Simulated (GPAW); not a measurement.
# Work function of 2H-CrSe2 monolayer at several levels

Aim: the work function of both faces of 2H-CrSe2 monolayer, and its spread over functionals and bases. Where a layer proves gapped, the work function hangs on where the smearing puts the Fermi level, and the band edges take its place.

Program: GPAW 26.7.0. Level of theory: GPAW, PAW setups; layer in a repeated cell with vacuum, relaxation of atoms and in-plane cell, in the first sound run; inputs show where later runs differ. Results are calculated unless marked as measured.

## 1. Set-up

The cell holds 3 atoms: 2 Se and 1 Cr. Its edges and angles: a = 3.210 Å, b = 3.210 Å, c = 17.269 Å, α = 90.0°, β = 90.0°, γ = 120.0°. Vacuum lies along c.

Coordinates:

```cif
data_structure
_symmetry_space_group_name_H-M 'P 1'
_symmetry_Int_Tables_number 1
_cell_length_a 3.2100
_cell_length_b 3.2100
_cell_length_c 17.2687
_cell_angle_alpha 90.000
_cell_angle_beta 90.000
_cell_angle_gamma 120.000
_cell_volume 154.10
loop_
_atom_site_label
_atom_site_type_symbol
_atom_site_fract_x
_atom_site_fract_y
_atom_site_fract_z
_atom_site_occupancy
Se1 Se 0.33333 0.66667 0.40536 1
Cr2 Cr 0.00000 0.00000 0.50000 1
Se3 Se 0.33333 0.66667 0.59464 1
```

## 2. Relaxation

The atoms are relaxed first, since the surface dipole, and with it the work function, follows the positions of the outer layers.

run.py

```python
import json
import numpy as np
from ase import Atoms
from ase.filters import FrechetCellFilter
from ase.optimize import BFGS
from gpaw import GPAW, PW

slab = Atoms(
    ['Se', 'Cr', 'Se'],
    positions=[
        [-0.00000, 1.85329, 7.00000],
        [0.00000, 0.00000, 8.63436],
        [-0.00000, 1.85329, 10.26873]],
    cell=[[3.21, 0.0, 0.0], [-1.605, 2.77994, 0.0], [0.0, 0.0, 17.2687]],
    pbc=[True, True, True])

slab.calc = GPAW(mode=PW(600), xc='PBE', kpts={'size': (12, 12, 1), 'gamma': True},
                 occupations={'name': 'fermi-dirac', 'width': 0.05}, nbands='160%',
                 convergence={'density': 1e-05}, maxiter=200,
                 symmetry={'tolerance': 1e-3}, txt='slab.txt')
result = {}
# The in-plane cell is free; stress needs a cell that repeats along all three vectors
path = []
opt = BFGS(FrechetCellFilter(slab, mask=[1, 1, 0, 0, 0, 1]), maxstep=0.2)
opt.attach(lambda: path.append((slab.get_potential_energy(), slab.positions.tolist(), slab.get_forces().tolist())))
result['relaxed'] = bool(opt.run(fmax=0.02, steps=45))
result['path'] = path
result['cell'] = slab.cell.tolist()
print('in-plane lattice', slab.cell.cellpar().round(4)[[0, 1, 5]])
energy = slab.get_potential_energy()
fermi = slab.calc.get_fermi_level()
v = slab.calc.get_electrostatic_potential().mean((0, 1)) - fermi
n = slab.calc.get_pseudo_density().mean((0, 1))
L = slab.cell[2, 2]
z = np.arange(len(v)) * L / len(v)
low, high = slab.positions[:, 2].min(), slab.positions[:, 2].max()
below, above = np.interp([low - 4.8, high + 4.8], z, v)
slopes = [np.interp(x, z, np.gradient(v, z)) for x in (low - 4.8, high + 4.8)]
eps = np.array([[slab.calc.get_eigenvalues(k, s) for k in range(len(slab.calc.get_ibz_k_points()))]
                for s in range(slab.calc.get_number_of_spins())]) - fermi
top, bottom = eps[eps < 0].max(), eps[eps > 0].min()
dipole = slab.get_dipole_moment()[2]
print(f'energy {energy:.4f} eV, Fermi level {fermi:.4f} eV, dipole {dipole:.5f} e A')
print(f'potential 4.8 A off the faces, from the Fermi level: lower {below:.4f} eV, upper {above:.4f} eV')
print(f'slope of the potential there: lower {slopes[0]:.5f}, upper {slopes[1]:.5f} eV/A')
print(f'nearest levels on the mesh: {top:.4f} and {bottom:.4f} eV')
print('magnetic moment', round(slab.get_magnetic_moment(), 3))
result.update(energy=energy, fermi=fermi, dipole=dipole, below=below, above=above, slopes=slopes, edges=[top, bottom],
              z=z.tolist(), v=v.tolist(), n=n.tolist(), positions=slab.positions.tolist(),
              forces=slab.get_forces(apply_constraint=False).tolist(), moments=slab.get_magnetic_moments().tolist())
json.dump(result, open('result.json', 'w'))
```

Command:

```bash
> OMP_NUM_THREADS=1 OPENBLAS_NUM_THREADS=1 python run.py
```

Output:

```text
Step          Energy          fmax
BFGS:    0      -17.767206        0.841483
BFGS:    1      -17.786959        0.672825
BFGS:    2      -17.817400        0.139544
BFGS:    3      -17.818123        0.097375
BFGS:    4      -17.818698        0.067905
BFGS:    5      -17.819821        0.047067
BFGS:    6      -17.820074        0.018846
in-plane lattice [  3.2102   3.2102 120.    ]
energy -17.8201 eV, Fermi level -0.3168 eV, dipole 0.00050 e A
potential 4.8 A off the faces, from the Fermi level: lower 4.9027 eV, upper 4.9013 eV
slope of the potential there: lower 0.00012, upper 0.00051 eV/A
nearest levels on the mesh: -0.3716 and 0.3703 eV
magnetic moment 0.0
```

Wall time 2.8 min (1 thread of Arm Neoverse V2, shared host); peak memory 0.32 GiB.

This run has no spin polarisation, although Cr can carry a moment.

Numbers from this step:

- dipole along the normal: 4.97e-4 e·Å
- levels nearest the Fermi level on the mesh: -0.3716, 0.3703 eV from the Fermi level

Electrostatic potential energy of an electron (without an applied field's), less the Fermi level, planar mean against z:

z (Å), electrostatic potential energy of an electron (without an applied field's), less the Fermi level, planar mean (eV) and a bar from the least value:
```
        0        4.9 ##############################
        1        4.9 ##############################
        2        4.9 ##############################
        3        4.9 ##############################
        4        4.9 ##############################
        5        4.8 ##############################
        6        2.4 ###########################
        7      -21.6 
        8       -5.4 ##################
        9       -9.3 ##############
       10      -18.2 ####
       11       -0.5 ########################
       12        4.6 ##############################
       13        4.9 ##############################
       14        4.9 ##############################
       15        4.9 ##############################
       16        4.9 ##############################
       17        4.9 ##############################
```

Pseudo valence density, planar mean against z:

```csv
z (Å),"pseudo valence density, planar mean (e/Å³)"
0.00,-1.2e-6
0.53,1.3e-6
0.88,1.3e-6
1.41,-9.7e-7
1.76,-5.9e-7
2.29,3.7e-6
2.82,1.0e-5
3.17,2.9e-5
3.70,1.4e-4
4.23,6.2e-4
4.58,0.00174
5.11,0.00840
5.46,0.0243
5.99,0.114
6.52,0.366
6.87,0.310
7.40,0.460
7.93,0.400
8.28,0.428
8.81,0.502
9.16,0.393
9.69,0.473
10.22,0.219
10.57,0.402
11.10,0.181
11.63,0.0413
11.98,0.0143
12.51,0.00293
12.86,0.00104
13.39,2.2e-4
13.92,5.1e-5
14.27,1.9e-5
14.80,3.0e-6
15.33,2.2e-6
15.68,1.6e-6
16.21,-1.1e-6
16.56,-1.2e-6
17.09,1.2e-6
```

The relaxation lowered the energy of the cell by 0.0529 eV (energies extrapolated to zero smearing; the optimiser's log prints free energies). The largest force left on a free atom is 0.019 eV/Å.

## 3. The slab's potential

The work function is the vacuum plateau of the electrostatic potential less the Fermi level; a dipole layer lets the two faces have plateaus of their own.

This step: GPAW, PAW setups; slab in vacuum (GPAW 26.7.0).

The cell differs from the one that the last finished run ended in (c 17.269 → 17.149 Å).

run.py: that of step 2 with these lines changed.

```diff
@@ -3,4 +3,2 @@
 from ase import Atoms
-from ase.filters import FrechetCellFilter
-from ase.optimize import BFGS
 from gpaw import GPAW, PW
@@ -10,21 +8,14 @@
     positions=[
-        [-0.00000, 1.85329, 7.00000],
-        [0.00000, 0.00000, 8.63436],
-        [-0.00000, 1.85329, 10.26873]],
-    cell=[[3.21, 0.0, 0.0], [-1.605, 2.77994, 0.0], [0.0, 0.0, 17.2687]],
-    pbc=[True, True, True])
+        [-0.00000, 1.85339, 7.00000],
+        [-0.00000, -0.00000, 8.57473],
+        [-0.00000, 1.85339, 10.14948]],
+    cell=[[3.21017, -0.0, 0.0], [-1.60508, 2.78008, 0.0], [0.0, 0.0, 17.1495]],
+    pbc=[True, True, False])
 
-slab.calc = GPAW(mode=PW(600), xc='PBE', kpts={'size': (12, 12, 1), 'gamma': True},
+slab.calc = GPAW(mode=PW(400), xc='PBE', kpts={'size': (12, 12, 1), 'gamma': True},
                  occupations={'name': 'fermi-dirac', 'width': 0.05}, nbands='160%',
                  convergence={'density': 1e-05}, maxiter=200,
+                 poissonsolver={'dipolelayer': 'xy'},
                  symmetry={'tolerance': 1e-3}, txt='slab.txt')
 result = {}
-# The in-plane cell is free; stress needs a cell that repeats along all three vectors
-path = []
-opt = BFGS(FrechetCellFilter(slab, mask=[1, 1, 0, 0, 0, 1]), maxstep=0.2)
-opt.attach(lambda: path.append((slab.get_potential_energy(), slab.positions.tolist(), slab.get_forces().tolist())))
-result['relaxed'] = bool(opt.run(fmax=0.02, steps=45))
-result['path'] = path
-result['cell'] = slab.cell.tolist()
-print('in-plane lattice', slab.cell.cellpar().round(4)[[0, 1, 5]])
 energy = slab.get_potential_energy()
```

Output:

```text
energy -17.7679 eV, Fermi level -0.2849 eV, dipole 0.00002 e A
potential 4.8 A off the faces, from the Fermi level: lower 4.9001 eV, upper 4.9051 eV
slope of the potential there: lower -0.00023, upper 0.00023 eV/A
nearest levels on the mesh: -0.3715 and 0.3703 eV
magnetic moment 0.0
```

The job ended after 16 s (1 thread; peak memory 0.17 GiB).

Numbers from this step:

```
dipole along the normal                    : 2.28e-5 e·Å
levels nearest the Fermi level on the mesh : -0.3715, 0.3703 eV from the Fermi level
upper work function                        : 4.905 eV
lower work function                        : 4.900 eV
upper ionisation energy                    : 5.277 eV
```

Table of electrostatic potential energy of an electron (without an applied field's), less the Fermi level, planar mean by z:

z (Å), electrostatic potential energy of an electron (without an applied field's), less the Fermi level, planar mean (eV) and a bar from the least value:
```
      0.0        4.9 ##############################
      0.5        4.9 ##############################
      1.0        4.9 ##############################
      1.5        4.9 ##############################
      2.0        4.9 ##############################
      2.5        4.9 ##############################
      3.0        4.9 ##############################
      3.5        4.9 ##############################
      4.0        4.9 ##############################
      4.5        4.9 ##############################
      5.0        4.7 ##############################
      5.5        4.2 #############################
      6.0        2.0 ###########################
      6.5       -7.2 ################
      7.0      -22.0 
      7.5       -8.8 ###############
      8.0       -6.0 ##################
      8.5      -13.8 #########
      9.0       -8.2 ###############
      9.5       -6.1 ##################
     10.0      -19.9 ##
     10.5      -12.4 ###########
     11.0        0.3 #########################
     11.5        3.9 #############################
     12.0        4.7 ##############################
     12.5        4.8 ##############################
     13.0        4.9 ##############################
     13.5        4.9 ##############################
     14.0        4.9 ##############################
     14.5        4.9 ##############################
     15.0        4.9 ##############################
     15.5        4.9 ##############################
     16.0        4.9 ##############################
     16.5        4.9 ##############################
     17.0        4.9 ##############################
```

The pseudo valence density, planar mean oscillates, so the rows of the table below give means over windows of 1 Å about each position, cut where the curve ends. Its maxima inside the range that stand out by 2 % of the span (Å: e/Å³): 6.6: 0.401, 7.5: 0.476, 8.6: 0.545, 9.6: 0.476, 10.5: 0.401. Its minima: 7.1: 0.249, 7.9: 0.394, 9.2: 0.394, 10.1: 0.249.

Table of pseudo valence density, planar mean by z; means over each step:

```csv
z (Å),"pseudo valence density, planar mean (e/Å³)"
3,3.2e-5
4,5.5e-4
5,0.0111
6,0.167
7,0.352
8,0.440
9,0.449
10,0.363
11,0.216
12,0.0175
13,8.8e-4
14,4.8e-5
```

The layer is gapped, so the Fermi level lies somewhere inside the gap, set by smearing and numerics, and these work functions are no property of the material; the band edges below the vacuum level are. The potential is flat to 2.3e-4 eV/Å where it is read, so the vacuum is wide enough.

## 4. Self-consistent run: xc = "revPBE"

The same geometry under revPBE, to see how far the functional moves the levels against the vacuum.

run.py: that of step 3 with these lines changed.

```diff
@@ -14,3 +14,3 @@
 
-slab.calc = GPAW(mode=PW(400), xc='PBE', kpts={'size': (12, 12, 1), 'gamma': True},
+slab.calc = GPAW(mode=PW(400), xc='revPBE', kpts={'size': (12, 12, 1), 'gamma': True},
                  occupations={'name': 'fermi-dirac', 'width': 0.05}, nbands='160%',
```

Output:

```text
energy -16.7351 eV, Fermi level -0.1901 eV, dipole 0.00002 e A
potential 4.8 A off the faces, from the Fermi level: lower 4.7941 eV, upper 4.7991 eV
slope of the potential there: lower -0.00025, upper 0.00025 eV/A
nearest levels on the mesh: -0.3706 and 0.3698 eV
magnetic moment 0.0
```

The job ended after 15 s (1 thread; peak memory 0.17 GiB).

Numbers from this step:

| Quantity | Value |
| --- | --- |
| dipole along the normal | 2.22e-5 e·Å |
| levels nearest the Fermi level on the mesh | -0.3706, 0.3698 eV from the Fermi level |
| upper work function | 4.799 eV |
| lower work function | 4.794 eV |
| upper ionisation energy | 5.170 eV |

Table of electrostatic potential energy of an electron (without an applied field's), less the Fermi level, planar mean by z:

```csv
z (Å),"electrostatic potential energy of an electron (without an applied field's), less the Fermi level, planar mean (eV)"
0.0,4.80
0.5,4.79
1.0,4.79
1.5,4.79
2.0,4.79
2.5,4.79
3.0,4.79
3.5,4.79
4.0,4.79
4.5,4.76
5.0,4.64
5.5,4.14
6.0,1.89
6.5,-7.29
7.0,-22.0
7.5,-8.91
8.0,-6.07
8.5,-13.9
9.0,-8.28
9.5,-6.15
10.0,-20.0
10.5,-12.5
11.0,0.245
11.5,3.77
12.0,4.57
12.5,4.74
13.0,4.79
13.5,4.80
14.0,4.80
14.5,4.80
15.0,4.80
15.5,4.80
16.0,4.80
16.5,4.80
17.0,4.80
```

The pseudo valence density, planar mean oscillates, so the rows of the table below give means over windows of 1 Å about each position, cut where the curve ends. Its maxima inside the range that stand out by 2 % of the span (Å: e/Å³): 6.6: 0.400, 7.5: 0.475, 8.6: 0.546, 9.6: 0.475, 10.5: 0.400. Its minima: 7.1: 0.249, 7.9: 0.394, 9.2: 0.394, 10.1: 0.249.

Table of pseudo valence density, planar mean by z; means over each step:

z (Å), pseudo valence density, planar mean (e/Å³) and a bar:
```
        3      0.000 
        4      0.001 
        5      0.011 #
        6      0.167 ###########
        7      0.352 #######################
        8      0.440 #############################
        9      0.449 ##############################
       10      0.363 ########################
       11      0.216 ##############
       12      0.017 #
       13      0.001 
       14      0.000
```

Force by atom:

```csv
atom,x (eV/Å),y (eV/Å),z (eV/Å),size
Se1,0.000,0.000,-0.158,0.158
Cr2,0.000,0.000,0.000,0.000
Se3,0.000,0.000,0.158,0.158
```

The highest filled level lies 0.371 eV under the Fermi level, so the ionisation energy from the upper face is 4.799 + 0.371 = 5.170 eV, against 5.277 eV in the base run.

## 5. OptPBE vdW: xc = "optPBE-vdW"

The same geometry under optPBE-vdW, to see how far the functional moves the levels against the vacuum (the van der Waals functionals take revPBE setups).

run.py: that of step 4 with these lines changed.

```diff
@@ -14,3 +14,3 @@
 
-slab.calc = GPAW(mode=PW(400), xc='revPBE', kpts={'size': (12, 12, 1), 'gamma': True},
+slab.calc = GPAW(mode=PW(400), xc='optPBE-vdW', kpts={'size': (12, 12, 1), 'gamma': True},
                  occupations={'name': 'fermi-dirac', 'width': 0.05}, nbands='160%',
```

Output:

```text
energy -49.6092 eV, Fermi level -0.4588 eV, dipole 0.00002 e A
potential 4.8 A off the faces, from the Fermi level: lower 5.1412 eV, upper 5.1462 eV
slope of the potential there: lower -0.00030, upper 0.00031 eV/A
nearest levels on the mesh: -0.3678 and 0.3658 eV
magnetic moment 0.0
```

It took 21 s on 1 thread; peak memory 0.27 GiB.

This step gave:

```yaml
dipole_along_the_normal: 2.33e-5 e·Å
levels_nearest_the_fermi_level_on_the_mesh: -0.3678, 0.3658 eV from the Fermi level
upper_work_function: 5.146 eV
lower_work_function: 5.141 eV
upper_ionisation_energy: 5.514 eV
```

The highest filled level lies 0.368 eV under the Fermi level, so the ionisation energy from the upper face is 5.146 + 0.368 = 5.514 eV, against 5.277 eV in the base run.

## 6. Self-consistent run: xc = "LDA"

The same geometry under LDA, to see how far the functional moves the levels against the vacuum.

run.py: that of step 5 with these lines changed.

```diff
@@ -14,3 +14,3 @@
 
-slab.calc = GPAW(mode=PW(400), xc='optPBE-vdW', kpts={'size': (12, 12, 1), 'gamma': True},
+slab.calc = GPAW(mode=PW(400), xc='LDA', kpts={'size': (12, 12, 1), 'gamma': True},
                  occupations={'name': 'fermi-dirac', 'width': 0.05}, nbands='160%',
```

Output:

```text
energy -20.2364 eV, Fermi level -0.5742 eV, dipole 0.00003 e A
potential 4.8 A off the faces, from the Fermi level: lower 5.1763 eV, upper 5.1813 eV
slope of the potential there: lower -0.00021, upper 0.00021 eV/A
nearest levels on the mesh: -0.3740 and 0.3716 eV
magnetic moment 0.0
```

Run time: 21 s. Hardware: 1 thread; peak memory 0.16 GiB.

Numbers from this step:

- dipole along the normal: 2.59e-5 e·Å
- levels nearest the Fermi level on the mesh: -0.3740, 0.3716 eV from the Fermi level
- upper work function: 5.181 eV
- lower work function: 5.176 eV
- upper ionisation energy: 5.555 eV

The highest filled level lies 0.374 eV under the Fermi level, so the ionisation energy from the upper face is 5.181 + 0.374 = 5.555 eV, against 5.277 eV in the base run.

## 7. Self-consistent run: xc = "RPBE"

The same geometry under RPBE, to see how far the functional moves the levels against the vacuum.

run.py: that of step 6 with these lines changed.

```diff
@@ -14,3 +14,3 @@
 
-slab.calc = GPAW(mode=PW(400), xc='LDA', kpts={'size': (12, 12, 1), 'gamma': True},
+slab.calc = GPAW(mode=PW(400), xc='RPBE', kpts={'size': (12, 12, 1), 'gamma': True},
                  occupations={'name': 'fermi-dirac', 'width': 0.05}, nbands='160%',
```

Output:

```text
energy -16.5385 eV, Fermi level -0.1789 eV, dipole 0.00002 e A
potential 4.8 A off the faces, from the Fermi level: lower 4.7925 eV, upper 4.7974 eV
slope of the potential there: lower -0.00026, upper 0.00026 eV/A
nearest levels on the mesh: -0.3702 and 0.3696 eV
magnetic moment 0.0
```

The job ended after 15 s (1 thread; peak memory 0.17 GiB).

This step gave:

* dipole along the normal: 2.20e-5 e·Å
* levels nearest the Fermi level on the mesh: -0.3702, 0.3696 eV from the Fermi level
* upper work function: 4.797 eV
* lower work function: 4.792 eV
* upper ionisation energy: 5.168 eV

The electrostatic potential energy of an electron (without an applied field's), less the Fermi level, planar mean by z:

```csv
z (Å),"electrostatic potential energy of an electron (without an applied field's), less the Fermi level, planar mean (eV)"
0.0,4.80
0.5,4.79
1.0,4.79
1.5,4.79
2.0,4.79
2.5,4.79
3.0,4.79
3.5,4.79
4.0,4.78
4.5,4.75
5.0,4.63
5.5,4.12
6.0,1.87
6.5,-7.32
7.0,-22.1
7.5,-8.94
8.0,-6.09
8.5,-13.9
9.0,-8.31
9.5,-6.17
10.0,-20.0
10.5,-12.5
11.0,0.222
11.5,3.76
12.0,4.56
12.5,4.74
13.0,4.78
13.5,4.79
14.0,4.80
14.5,4.80
15.0,4.80
15.5,4.80
16.0,4.80
16.5,4.80
17.0,4.80
```

The highest filled level lies 0.370 eV under the Fermi level, so the ionisation energy from the upper face is 4.797 + 0.370 = 5.168 eV, against 5.277 eV in the base run.

## 8. Self-consistent run: xc = "vdW-DF2"

The same geometry under vdW-DF2, to see how far the functional moves the levels against the vacuum (the van der Waals functionals take revPBE setups).

run.py: that of step 7 with these lines changed.

```diff
@@ -14,3 +14,3 @@
 
-slab.calc = GPAW(mode=PW(400), xc='RPBE', kpts={'size': (12, 12, 1), 'gamma': True},
+slab.calc = GPAW(mode=PW(400), xc='vdW-DF2', kpts={'size': (12, 12, 1), 'gamma': True},
                  occupations={'name': 'fermi-dirac', 'width': 0.05}, nbands='160%',
```

Output:

```text
energy -194.3059 eV, Fermi level -0.5261 eV, dipole 0.00002 e A
potential 4.8 A off the faces, from the Fermi level: lower 5.2875 eV, upper 5.2925 eV
slope of the potential there: lower -0.00111, upper 0.00111 eV/A
nearest levels on the mesh: -0.3650 and 0.3612 eV
magnetic moment 0.0
```

Elapsed: 20 s, on 1 thread; peak memory 0.27 GiB.

Numbers from this step:

* dipole along the normal: 2.38e-5 e·Å
* levels nearest the Fermi level on the mesh: -0.3650, 0.3612 eV from the Fermi level
* upper work function: 5.292 eV
* lower work function: 5.288 eV
* upper ionisation energy: 5.657 eV

Table of electrostatic potential energy of an electron (without an applied field's), less the Fermi level, planar mean by z:

```csv
z (Å),"electrostatic potential energy of an electron (without an applied field's), less the Fermi level, planar mean (eV)"
0,5.29
1,5.29
2,5.29
3,5.29
4,5.27
5,5.09
6,2.11
7,-22.0
8,-6.13
9,-8.34
10,-20.0
11,0.423
12,5.00
13,5.27
14,5.29
15,5.29
16,5.29
17,5.29
```

The highest filled level lies 0.365 eV under the Fermi level, so the ionisation energy from the upper face is 5.292 + 0.365 = 5.657 eV, against 5.277 eV in the base run.

(Continued in part 2 of 2.)

[Logs are printed without paths, hosts, clocks, repeated set-up lines and the standing remarks that a program may print on its own settings, such as how far it seeks lower states.]

[Hosts, paths, dates, database ids (printed as entryN), source tags and the programs' standing remarks are cut or masked in the printed files.]
